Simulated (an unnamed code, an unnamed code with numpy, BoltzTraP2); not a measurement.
# Strain and the band edges of SnO2 (invented, CdI2 type), part 2 of 2

What does a small strain do to the gap and valleys of SnO2 (invented, CdI2 type)? The cell was relaxed beforehand at this level; its volume lies 27.2 % under that of the starting entry.

unnamed code; DFT LDA, scalar-relativistic, plane waves, PAW.

So far. Step 5 (Strained cell: uniform, -0.5 %): The pressure is 1.56 GPa.

**9. Strained cell: along z, -0.5 %**

The opposite sign, so that central differences cancel the even orders.

The cell differs from the one that the last finished run ended in (c 4.496 → 4.451 Å).

input.yaml reads:

```yaml
crystal:
  lattice:
    - [3.1759513096, -2.759e-07, 0.0]
    - [-1.5879754159, 2.7504546532, 0.0]
    - [0.0, 0.0, 4.4513940163]
  atoms:
    - { symbol: Sn, position: [0.0, 0.0, 0.0] }
    - { symbol: O, position: [0.3333333333, 0.6666666667, 0.22097964] }
    - { symbol: O, position: [0.6666666667, 0.3333333333, 0.77902036] }
kpoints:
  mp_grid: { grid: [9, 9, 6] }
hamiltonian:
  xc: lda
scf:
  occupations: { method: gaussian, width: 0.01 }
  n_extra_bands: 6
output:
  forces: true
  stress: true
  eigenvalues: true
  eigenstates:
    kpoints:
      - [0.0, 0.0, 0.0]
      - [-0.188648616, 0.104753419, -0.000483395]
      - [-0.083895197, -0.104753419, -0.000483395]
      - [-0.188648616, 0.083895197, 0.000483395]
      - [-0.083895197, 0.188648616, 0.000483395]
      - [-0.104753419, -0.083895197, 0.000483395]
      - [0.104753419, -0.188648616, 0.000483395]
  write_potential: true
  volumetric_format: npy
relax:
  adjacent_minimum: "off"
  f_tol: 0.002
  max_steps: 30
```

Started as:

```bash
$ dft run input.yaml --threads 2 --pin off --max-ram 5120MiB --backend cpu --events-out ev --progress --plain --runs-dir out
```

Numbers of over 12 decimals in the logs are rounded to 6 here.

The program printed:

```text
[...]
Crystal: 3 atoms, lattice volume = 38.884 Å³
Basis set: ecut = 420 eV, 759 PW (Γ)
Bands: 19, of which v1, the nominal top of the filled ones, is band 13 counted from 1 (12 counted from 0)
Symmetry: 12 space group operations
[...]
k-points: 62 of 486
[...]
k-point 61: bands = [... 9 lower, 3.1860, 4.1288, 7.3296, 7.3296, 13.8276, 16.2060, 17.8602, 17.8602, ... 2 higher]
--- Relaxed structure (3 steps of the walk, 3 accepted, 0 SCFs on fresh bases) ---
  F+E_penalty+E_count = -6989.52943008 eV   max|allowed force component| = 8.610e-4 eV/Å
  atoms:
    - { symbol: Sn, position: [0, 0, 0.0] }
    - { symbol: O, position: [0.333333, 0.666667, 0.222030] }
    - { symbol: O, position: [0.666667, 0.333333, 0.777970] }
[key lines of the parts left out:]
SCF converged after 4 iterations
Free energy (F): -6989.529430 eV
Fermi energy:    8.352450 eV
P = ⅓ Tr σ = 0.0925 GPa (0.925 kbar)
```

Run time: 3.2 s. Hardware: 2 threads of Arm Neoverse V2, shared host; peak memory 0.32 GiB; 6.1 s of CPU time.

From the run's Fermi level; bands 1 to 13 are filled. Levels at the listed points:

```
     k1       k2        k3  band 11 (eV)  band 12 (eV)  band 13 (eV)  band 14 (eV)  band 15 (eV)  band 16 (eV)
      0        0         0         -1.99         -1.99        -1.031        0.9683         4.855         10.35
-0.1886   0.1048  -5.00e-4        -2.118        -1.961       -0.9625         2.442          5.89         8.741
-0.0839  -0.1048  -5.00e-4        -2.118        -1.961       -0.9625         2.442          5.89         8.741
-0.1886   0.0839   5.00e-4        -2.118        -1.961       -0.9625         2.442          5.89         8.741
-0.0839   0.1886   5.00e-4        -2.118        -1.961       -0.9625         2.442          5.89         8.741
-0.1048  -0.0839   5.00e-4        -2.118        -1.961       -0.9625         2.442          5.89         8.741
 0.1048  -0.1886   5.00e-4        -2.118        -1.961       -0.9625         2.442          5.89         8.741
```

**10. Deformation potentials**

Levels of different cells share no zero. Differences between bands need none; single edges are taken against the potential at the nuclei.

This step: DFT LDA, scalar-relativistic, plane waves, PAW (unnamed code with numpy post-processing).

This step gave:

- conduction volume potential: -4.216 eV, from the electrostatic potential at the nuclei
- valence volume potential: 0.281 eV, from the electrostatic potential at the nuclei
- longitudinal constants: 314.1, 314.1, 26.6 GPa, along x, y and z of the run's Cartesian frame, ions relaxed
- modulus for uniform scaling (Voigt): 100.6 GPa
- bulk modulus: 25.9 GPa
- volume deformation potential of the gap: -4.497 eV, dE_gap/dlnV
- pressure coefficient of the gap: -127.4 meV/GPa

Central differences at +-0.005; hydro per unit volume strain; mean over a degenerate set; potential at the nuclei: smooth potential under a Gaussian of 0.2 Å, mean over atoms; neither reference gives absolute potentials. Deformation, by row:

| strain | band | point | kx (Å⁻¹) | ky (Å⁻¹) | kz (Å⁻¹) | dE/d(strain), from the electrostatic potential at the nuclei (eV) | the same from the deepest semicore band (eV) | lowest branch less the mean (eV) | highest branch less the mean (eV) |
| --- | --- | --- | --- | --- | --- | --- | --- | --- | --- |
| hydro | conduction | Γ | 0 | 0 | 0 | -4.216 | - | - | - |
| hydro | valence | (0.08,0.1,0) | -0.373 | 0.024 | -0.001 | 0.281 | - | - | - |
| xx | conduction | Γ | 0 | 0 | 0 | -7.112 | - | - | - |
| xx | valence | (0.08,0.1,0) | -0.373 | 0.024 | -0.001 | 1.52 | - | - | - |
| xx | valence | (0.08,0.1,0) | -0.166 | -0.335 | -0.001 | 1.774 | - | - | - |
| xx | valence | (0.08,0.1,0) | -0.207 | -0.311 | 0.001 | 1.725 | - | - | - |
| zz | conduction | Γ | 0 | 0 | 0 | 1.619 | - | - | - |
| zz | valence | (0.08,0.1,0) | -0.373 | 0.024 | -0.001 | -2.555 | - | - | - |

One per cent more volume, by uniform scaling, moves the gap of 1.95 eV by -45 meV.

**11. What came out**

| Item | Value |
| --- | --- |
| conduction volume potential | -4.216 eV, from the electrostatic potential at the nuclei |
| valence volume potential | 0.281 eV, from the electrostatic potential at the nuclei |
| longitudinal constants | 314.1, 314.1, 26.6 GPa, along x, y and z of the run's Cartesian frame, ions relaxed |
| modulus for uniform scaling (Voigt) | 100.6 GPa |
| bulk modulus | 25.9 GPa |
| volume deformation potential of the gap | -4.497 eV, dE_gap/dlnV |
| pressure coefficient of the gap | -127.4 meV/GPa |

What this shows: The gap changes by -4.50 eV per unit of uniform volume strain, and by -127 meV per GPa of hydrostatic pressure. Uniform shrinking of the cell opens the gap. Pressure strains the axes unevenly, the soft one most, so the pressure coefficient follows from the strain along each axis and is not the volume potential over the bulk modulus. Differences between bands need no reference. Shifts of a single edge depend on the reference, and the one used here is not absolute. Spin–orbit coupling is left out, which can shift and split bands of the heavier elements. The structure was built on a prototype and is not known to exist; its stability against other structures was not tested. A valley off the symmetry points is so flat that its masses mean little at room temperature. Heavy hole masses rest on level differences of a few meV, which the changing plane-wave count disturbs at this cutoff; they can be off by a quarter. Below cubic symmetry pressure strains the axes unequally, so the pressure coefficient is built from the potentials along the axes and differs from −a/B.

[Launcher and loader lines and one remark on files are left out of these logs.]

[Logs are printed without paths, hosts, clocks, repeated set-up lines and the standing remarks that a program may print on its own settings, such as how far it seeks lower states.]

[Hosts, paths, dates, database ids (printed as entryN), source tags and the programs' standing remarks are cut or masked in the printed files.]
